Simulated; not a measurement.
Entries from a set of simulations; values are calculated unless marked as measured.

## Relaxing W(110)/C(100) interface (96 atoms)

The cell holds 96 atoms: 24 W and 72 C. Its edges and angles: a = 7.976 Å, b = 7.567 Å, c = 24.830 Å, α = 90.0°, β = 90.0°, γ = 108.4°. It derives from W and C. bcc W(110), 3 repeat layers, 8 surface cells, strained +2.88 and -2.40 %; diamond-structure C(100), 4 layers, 9 cells, +0.00 and -0.00 %; outer planes 2.12 A apart, 12 A of vacuum above, displaced by a Gaussian of 0.02 A; then relaxed. Regions: W, 24 atoms (24 W); C, 72 atoms (72 C). Vacuum lies along c.

* method: Kohn-Sham DFT, LDA, PAW (set soft_2), plane waves
* program: unnamed code
* settings of one run: cutoff 420 eV, 2×2×1 k-mesh, Gaussian occupations, smearing width 0.025 eV, threads 4, repeats 1×1×1
* cost: 3 runs, 14 min in all on 4 threads of Intel Xeon Platinum 8488C (Sapphire Rapids), shared host (the runs of this entry)
* notes: The program’s warnings: slots ram shed and xc potential rough in thin density. 2 levels are partly filled, by over 2 % (on the run’s k-points): no clear gap opens at this level. Levels of broken or missing bonds inside a gap of the host would look the same. The host structure and its lattice constant were typed by rule, without a check against the phase diagram. No spin–orbit coupling is included, so levels derived from the heavy atoms are approximate.
* energy change in the relaxation: -184.9 meV/atom
* r.m.s. displacement: 0.322 Å
* largest displacement: 0.769 Å
* free energy per atom: -2714.1189 eV/atom
* r.m.s. force component: 0.01118 eV/Å
* wall time of the 3 DFT runs: 14 min

Relaxation lowers the energy by 185 meV/atom and moves atoms by 0.32 Å r.m.s.; the r.m.s. force component goes from 1.1 to 0.011 eV/Å. From the first step to the last the energy fell by 17.752 eV, and the largest move was 0.77 Å (C96).

[Hosts, paths, dates, database ids (printed as entryN), source tags and the programs' standing remarks are cut or masked in the printed files.]
